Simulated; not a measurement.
# Sc2NF2 monolayer: phonon inputs changed, part 2 of 2

Which inputs matter for the phonons of Sc2NF2 monolayer, and which break the run?

DFT PBE, scalar-relativistic, plane waves, PAW; PAW set soft_1.

So far, highest frequency on the path or at a solved wavevector (cm⁻¹): step 3 (response at finite wavevector) 547.

## Step 5: Test: listed wavevectors

The change under test: listed wavevectors. Wavevectors can be solved one by one, with no interpolation.

This step: DFT PBE, scalar-relativistic, plane waves, PAW; PAW set soft_1.

File input.yaml:

```yaml
crystal:
  lattice:
    - [3.1965550673, 0.0, 0.0]
    - [-1.5982775336, 2.7682978929, 0.0]
    - [0.0, 0.0, 33.2]
  atoms:
    - { symbol: "N", position: [0.0, 0.0, 0.3012048193] }
    - { symbol: Sc, position: [0.3333333333, 0.6666666667, 0.3380581579] }
    - { symbol: Sc, position: [0.6666666667, 0.3333333333, 0.2643514806] }
    - { symbol: F, position: [0.6666666667, 0.3333333333, 0.3739954509] }
    - { symbol: F, position: [0.3333333333, 0.6666666667, 0.2284141877] }
  periodic: [true, true, false]
kpoints:
  mp_grid: { grid: [12, 12, 1] }
hamiltonian:
  xc: pbe
  pseudopotentials: { kind: paw, paw: { folder: soft_1 } }
scf:
  occupations: { method: methfessel_paxton, width: 0.2 }
output:
  eigenvalues: true
phonons:
  method: dfpt
  qpoints: [[0.5, 0, 0], [0.5, 0.5, 0], [0.25, 0, 0]]
```

Command:

```bash
> dft run input.yaml --threads 4 --pin off --max-ram 16384MiB --backend cpu --events-out ev --progress --plain --runs-dir out
```

Numbers of over 12 decimals in the logs are rounded to 6 here.

Log:

```text
Warning: crystal.symmetry: narrowed to the stabiliser of the run's FFT grids — unitary ops 12 → 6. A phonons.method: dfpt run fills in the rows of the dynamical matrix that it does not solve by its symmetry operations, which is exact only for operations that map its FFT grids onto themselves: filled in by any other, the frequencies could depend on the order in which like atoms are typed, or, by more than the grids' own error, on where the crystal sits among the grids' points. Excluded: 6 operations. The run can therefore solve more perturbations, solve them on more k-points, or both, and cost more. [rest of the remark cut]
Engine: dft, aarch64-unknown-linux-gnu
Pseudopotentials: kind: paw
Pseudopotential: N, paw, valence charge 5, recommended cutoff 420 eV (normal), soft_1/N.paw
Pseudopotential: Sc, paw, valence charge 11, recommended cutoff 420 eV (normal), soft_1/Sc.paw
Pseudopotential: F, paw, valence charge 7, recommended cutoff 420 eV (normal), soft_1/F.paw
Functional definition: PBE
  parameter kappa = 0.804
  parameter beta = 0.066725
  exchange = pbe_x(kappa = kappa, mu = beta*pi^2/3)
  correlation = pbe_c(beta = beta)
Crystal: 5 atoms, lattice volume = 293.787 Å³
Basis set: ecut = 420 eV, 5811 PW (Γ), exchange–correlation on 48×48×450 points (8 copies of the dense FFT grid, shifted against one another)
Bands: 26, of which v1, the nominal top of the filled ones, is band 21 counted from 1 (20 counted from 0)
Symmetry: 12 space group operations
k-points: 19 of 144 (irreducible under 6 space group operations, time reversal used)
Non-local potential: N, projectors of the file, l = 0: 2, l = 1: 2, l = 2: 1
Non-local potential: Sc, projectors of the file, l = 0: 3, l = 1: 2, l = 2: 3, l = 3: 1
Non-local potential: F, projectors of the file, l = 0: 2, l = 1: 2, l = 2: 1
PAW form: soft (Blöchl's): semilocal exchange-correlation on the pseudo side does not see the compensation charge
PAW one-centre angular grid: N, 110 points (default); XC on 64 Gauss nodes
PAW one-centre angular grid: Sc, 590 points (default); XC on 64 Gauss nodes
PAW one-centre angular grid: F, 110 points (default); XC on 64 Gauss nodes
Initial density: superposition of atomic densities (neutral atoms: chi_scale 0, normalization atom)
Initial wavefunctions: pseudopotential atomic-orbital guess
Functional: x = pbe(κ = 0.804, μ = 0.219515), c = pbe(β = 0.066725)
SCF iter   1: F=—  HF=-6285.658937 eV  |F-HF|=—  |Δ(HF+E_count)|=         —  Δρ=6.39e-2  dr2=1.68e1  ethr=3.10e-3  ⟨swp⟩=10.5  Hψ=3275  notcnv=0
preconditioner: auto → LDOS  [insulator: Δε(μ)=0.163 eV  Ē_g=10.675 eV  σ=0.200 eV  W_gap=0.61  n_scr=20 (ndim 8)  ℏωp=9.9 eV  f_vac=0.759  D(μ)=1.48/eV (n_scr^D=10)  ε∞_Penn≈1.9  β→1.0]
SCF iter   2: F=—  HF=-6288.419545 eV  |F-HF|=—  |Δ(HF+E_count)|=    2.76e0  S|Δr|=    0.00e0  Δρ=1.07e-1  dr2=3.68e1  ethr=3.10e-3  ⟨swp⟩=6.9  Hψ=1675  notcnv=0  defer=23
SCF iter   3: F=—  HF=-6281.624285 eV  |F-HF|=—  |Δ(HF+E_count)|=    6.80e0  S|Δr|=    0.00e0  Δρ=3.29e-2  dr2=2.22e0  ethr=3.10e-3  ⟨swp⟩=5.5  Hψ=1338  notcnv=0  defer=11
SCF iter   4: F=—  HF=-6281.263429 eV  |F-HF|=—  |Δ(HF+E_count)|=   3.61e-1  S|Δr|=    0.00e0  Δρ=9.75e-3  dr2=2.82e-1  ethr=3.10e-3  ⟨swp⟩=2.2  Hψ=945  notcnv=0  defer=13
SCF iter   5: F=—  HF=-6281.205623 eV  |F-HF|=—  |Δ(HF+E_count)|=   5.78e-2  S|Δr|=    0.00e0  Δρ=3.71e-3  dr2=7.43e-2  ethr=6.88e-4  ⟨swp⟩=3.0  Hψ=979  notcnv=0  defer=13
SCF iter   6: F=—  HF=-6281.186377 eV  |F-HF|=—  |Δ(HF+E_count)|=   1.92e-2  S|Δr|=    0.00e0  Δρ=9.15e-4  dr2=3.74e-3  ethr=1.81e-4  ⟨swp⟩=2.6  Hψ=892  notcnv=0  defer=13
SCF iter   7: F=—  HF=-6281.186034 eV  |F-HF|=—  |Δ(HF+E_count)|=   3.43e-4  S|Δr|=    0.00e0  Δρ=3.48e-4  dr2=4.86e-4  ethr=9.13e-6  ⟨swp⟩=3.3  Hψ=980  notcnv=0  defer=13
SCF iter   8: F=—  HF=-6281.185905 eV  |F-HF|=—  |Δ(HF+E_count)|=   1.29e-4  S|Δr|=    0.00e0  Δρ=9.40e-5  dr2=4.25e-5  ethr=1.19e-6  ⟨swp⟩=3.3  Hψ=1025  notcnv=0  defer=13
SCF iter   9: F=—  HF=-6281.185908 eV  |F-HF|=—  |Δ(HF+E_count)|=   2.89e-6  S|Δr|=    0.00e0  Δρ=2.86e-5  dr2=2.89e-6  ethr=1.04e-7  ⟨swp⟩=3.0  Hψ=884  notcnv=0  defer=13
SCF iter  10: F=—  HF=-6281.185790 eV  |F-HF|=—  |Δ(HF+E_count)|=   1.18e-4  S|Δr|=    0.00e0  Δρ=9.31e-6  dr2=2.06e-7  ethr=7.04e-9  ⟨swp⟩=3.3  Hψ=1053  notcnv=0  defer=13
SCF iter  11: F=—  HF=-6281.185790 eV  |F-HF|=—  |Δ(HF+E_count)|=   1.13e-7  S|Δr|=    0.00e0  Δρ=1.14e-6  dr2=2.15e-9  ethr=5.02e-10  ⟨swp⟩=3.4  Hψ=1060  notcnv=0  defer=13
SCF iter  12: F=—  HF=-6281.185790 eV  |F-HF|=—  |Δ(HF+E_count)|=   2.10e-8  S|Δr|=    0.00e0  Δρ=3.24e-7  dr2=3.87e-10  ethr=5.25e-12  ⟨swp⟩=3.8  Hψ=1136  notcnv=0  defer=13
SCF iter  13: F=-6281.185790 eV  HF=-6281.185790 eV  |F-HF|=3.64e-11  |Δ(HF+E_count)|=  1.86e-10  S|Δr|=    0.00e0  Δρ=4.22e-8  dr2=5.12e-12  ethr=1.00e-12  ⟨swp⟩=18.4  Hψ=5090  notcnv=0
SCF 1 converged in 13 iterations: F = -6281.185790 eV  dr2 = 5.12e-12
[...]
NSCF: frozen V_eff on 19 k-points
NSCF: frozen V_eff on 43 k-points
DFPT response loops at q = (0, 0, 0) (fractional): preconditioner auto → none (partly filled bands, converged f_vac=0.777); β = 0.50; Broyden in place of MSR1
NSCF: frozen V_eff on 148 k-points
DFPT response loops at q = (0.5, 0, 0) (fractional): mixed as the last ones told, above
NSCF: frozen V_eff on 148 k-points
DFPT response loops at q = (0.5, 0.5, 0) (fractional): mixed as the last ones told, above
```

The job ended after 5.6 min (4 threads of Arm Neoverse V1, shared host; peak memory 1.8 GiB).

The run was cut off at the time limit after its SCF cycle had converged; no result of it is taken.

The program's message: “Warning: r”

## Step 6: Test: response accuracy low

The change under test: response accuracy low. The key sets when the response loops end. Against the base run the input also has a 2×2×1 q mesh.

input.yaml: that of step 5 with these lines changed.

```diff
@@ -23,2 +23,11 @@
   method: dfpt
-  qpoints: [[0.5, 0, 0], [0.5, 0.5, 0], [0.25, 0, 0]]
+  qmesh: [2, 2, 1]
+  temperatures: { t_max: 1000, t_step: 50 }
+  qpath:
+    path:
+      - [0.0, 0.0, 0.0]
+      - [0.5, 0.0, 0.0]
+      - [0.33333333, 0.33333333, 0.0]
+      - [0.0, 0.0, 0.0]
+    npoints: 10
+  response_accuracy: low
```

Log:

```text
Warning: crystal.symmetry: narrowed to the stabiliser of the run's FFT grids — unitary ops 12 → 6. A phonons.method: dfpt run fills in the rows of the dynamical matrix that it does not solve by its symmetry operations, which is exact only for operations that map its FFT grids onto themselves: filled in by any other, the frequencies could depend on the order in which like atoms are typed, or, by more than the grids' own error, on where the crystal sits among the grids' points. Excluded: 6 operations. The run can therefore solve more perturbations, solve them on more k-points, or both, and cost more. [rest of the remark cut]
Engine: dft, aarch64-unknown-linux-gnu
Pseudopotentials: kind: paw
Pseudopotential: N, paw, valence charge 5, recommended cutoff 420 eV (normal), soft_1/N.paw
Pseudopotential: Sc, paw, valence charge 11, recommended cutoff 420 eV (normal), soft_1/Sc.paw
Pseudopotential: F, paw, valence charge 7, recommended cutoff 420 eV (normal), soft_1/F.paw
Functional definition: PBE
  parameter kappa = 0.804
  parameter beta = 0.066725
  exchange = pbe_x(kappa = kappa, mu = beta*pi^2/3)
  correlation = pbe_c(beta = beta)
Crystal: 5 atoms, lattice volume = 293.787 Å³
Basis set: ecut = 420 eV, 5811 PW (Γ), exchange–correlation on 48×48×450 points (8 copies of the dense FFT grid, shifted against one another)
Bands: 26, of which v1, the nominal top of the filled ones, is band 21 counted from 1 (20 counted from 0)
Symmetry: 12 space group operations
k-points: 19 of 144 (irreducible under 6 space group operations, time reversal used)
Non-local potential: N, projectors of the file, l = 0: 2, l = 1: 2, l = 2: 1
Non-local potential: Sc, projectors of the file, l = 0: 3, l = 1: 2, l = 2: 3, l = 3: 1
Non-local potential: F, projectors of the file, l = 0: 2, l = 1: 2, l = 2: 1
PAW form: soft (Blöchl's): semilocal exchange-correlation on the pseudo side does not see the compensation charge
PAW one-centre angular grid: N, 110 points (default); XC on 64 Gauss nodes
PAW one-centre angular grid: Sc, 590 points (default); XC on 64 Gauss nodes
PAW one-centre angular grid: F, 110 points (default); XC on 64 Gauss nodes
Initial density: superposition of atomic densities (neutral atoms: chi_scale 0, normalization atom)
Initial wavefunctions: pseudopotential atomic-orbital guess
Functional: x = pbe(κ = 0.804, μ = 0.219515), c = pbe(β = 0.066725)
SCF iter   1: F=—  HF=-6285.658937 eV  |F-HF|=—  |Δ(HF+E_count)|=         —  Δρ=6.39e-2  dr2=1.68e1  ethr=3.10e-3  ⟨swp⟩=10.5  Hψ=3275  notcnv=0
preconditioner: auto → LDOS  [insulator: Δε(μ)=0.163 eV  Ē_g=10.675 eV  σ=0.200 eV  W_gap=0.61  n_scr=20 (ndim 8)  ℏωp=9.9 eV  f_vac=0.759  D(μ)=1.48/eV (n_scr^D=10)  ε∞_Penn≈1.9  β→1.0]
SCF iter   2: F=—  HF=-6288.419545 eV  |F-HF|=—  |Δ(HF+E_count)|=    2.76e0  S|Δr|=    0.00e0  Δρ=1.07e-1  dr2=3.68e1  ethr=3.10e-3  ⟨swp⟩=6.9  Hψ=1675  notcnv=0  defer=23
SCF iter   3: F=—  HF=-6281.624285 eV  |F-HF|=—  |Δ(HF+E_count)|=    6.80e0  S|Δr|=    0.00e0  Δρ=3.29e-2  dr2=2.22e0  ethr=3.10e-3  ⟨swp⟩=5.5  Hψ=1338  notcnv=0  defer=11
SCF iter   4: F=—  HF=-6281.263429 eV  |F-HF|=—  |Δ(HF+E_count)|=   3.61e-1  S|Δr|=    0.00e0  Δρ=9.75e-3  dr2=2.82e-1  ethr=3.10e-3  ⟨swp⟩=2.2  Hψ=945  notcnv=0  defer=13
SCF iter   5: F=—  HF=-6281.205623 eV  |F-HF|=—  |Δ(HF+E_count)|=   5.78e-2  S|Δr|=    0.00e0  Δρ=3.71e-3  dr2=7.43e-2  ethr=6.88e-4  ⟨swp⟩=3.0  Hψ=979  notcnv=0  defer=13
SCF iter   6: F=—  HF=-6281.186377 eV  |F-HF|=—  |Δ(HF+E_count)|=   1.92e-2  S|Δr|=    0.00e0  Δρ=9.15e-4  dr2=3.74e-3  ethr=1.81e-4  ⟨swp⟩=2.6  Hψ=892  notcnv=0  defer=13
SCF iter   7: F=—  HF=-6281.186034 eV  |F-HF|=—  |Δ(HF+E_count)|=   3.43e-4  S|Δr|=    0.00e0  Δρ=3.48e-4  dr2=4.86e-4  ethr=9.13e-6  ⟨swp⟩=3.3  Hψ=980  notcnv=0  defer=13
SCF iter   8: F=—  HF=-6281.185905 eV  |F-HF|=—  |Δ(HF+E_count)|=   1.29e-4  S|Δr|=    0.00e0  Δρ=9.40e-5  dr2=4.25e-5  ethr=1.19e-6  ⟨swp⟩=3.3  Hψ=1025  notcnv=0  defer=13
SCF iter   9: F=—  HF=-6281.185908 eV  |F-HF|=—  |Δ(HF+E_count)|=   2.89e-6  S|Δr|=    0.00e0  Δρ=2.86e-5  dr2=2.89e-6  ethr=1.04e-7  ⟨swp⟩=3.0  Hψ=884  notcnv=0  defer=13
SCF iter  10: F=—  HF=-6281.185790 eV  |F-HF|=—  |Δ(HF+E_count)|=   1.18e-4  S|Δr|=    0.00e0  Δρ=9.31e-6  dr2=2.06e-7  ethr=7.04e-9  ⟨swp⟩=3.3  Hψ=1053  notcnv=0  defer=13
SCF iter  11: F=—  HF=-6281.185790 eV  |F-HF|=—  |Δ(HF+E_count)|=   1.13e-7  S|Δr|=    0.00e0  Δρ=1.14e-6  dr2=2.15e-9  ethr=5.02e-10  ⟨swp⟩=3.4  Hψ=1060  notcnv=0  defer=13
SCF iter  12: F=—  HF=-6281.185790 eV  |F-HF|=—  |Δ(HF+E_count)|=   2.10e-8  S|Δr|=    0.00e0  Δρ=3.24e-7  dr2=3.87e-10  ethr=5.25e-12  ⟨swp⟩=3.8  Hψ=1136  notcnv=0  defer=13
SCF iter  13: F=-6281.185790 eV  HF=-6281.185790 eV  |F-HF|=3.64e-11  |Δ(HF+E_count)|=  1.86e-10  S|Δr|=    0.00e0  Δρ=4.22e-8  dr2=5.12e-12  ethr=1.00e-12  ⟨swp⟩=18.4  Hψ=5090  notcnv=0
SCF 1 converged in 13 iterations: F = -6281.185790 eV  dr2 = 5.12e-12
[...]
phonons: the bands overlap, so this run is a metal and interpolates without the dipole-dipole term. If the crystal is really an insulator or semiconductor, its LO-TO splitting is missing
NSCF: frozen V_eff on 19 k-points
NSCF: frozen V_eff on 43 k-points
DFPT response loops at q = (0, 0, 0) (fractional): preconditioner auto → none (partly filled bands, converged f_vac=0.777); β = 0.50; Broyden in place of MSR1
NSCF: frozen V_eff on 86 k-points
DFPT response loops at q = (0, -0.5, 0) (fractional): mixed as the last ones told, above
```

Elapsed: 4 min, on 4 threads; peak memory 1.4 GiB.

The run was cut off at the time limit after its SCF cycle had converged; no result of it is taken.

The program's message: “Warning: r”

## Step 7: Outcome

```yaml
highest_optical_mode_at_the_zone_centre_no_lo_to_term_base: 547 cm⁻¹
lowest_optical_zone_centre_mode_base: 168 cm⁻¹
```

What this shows: With a key typed from memory the run was refused at the start: a misspelt key. With listed wavevectors the run was stopped at its time limit after 335 s, which says nothing on the setting. With response accuracy low the run was stopped at its time limit after 240 s, which says nothing on the setting. With no gap, or one that is small against the smearing, the frequencies hang on the k mesh and the smearing, most of all near Kohn anomalies. The phonon runs are without spin polarisation, although the cell has an odd electron count. In a sheet or slab the interpolated bending branch near Γ is rough, since the rotational sum rule isn't imposed. The starting cell was built on a prototype and not taken from a measurement. These are harmonic frequencies at zero temperature: anharmonic shifts, linewidths and thermal expansion are left out.

[Logs are printed without paths, hosts, clocks, repeated set-up lines and the standing remarks that a program may print on its own settings, such as how far it seeks lower states.]

[Hosts, paths, dates, database ids (printed as entryN), source tags and the programs' standing remarks are cut or masked in the printed files.]
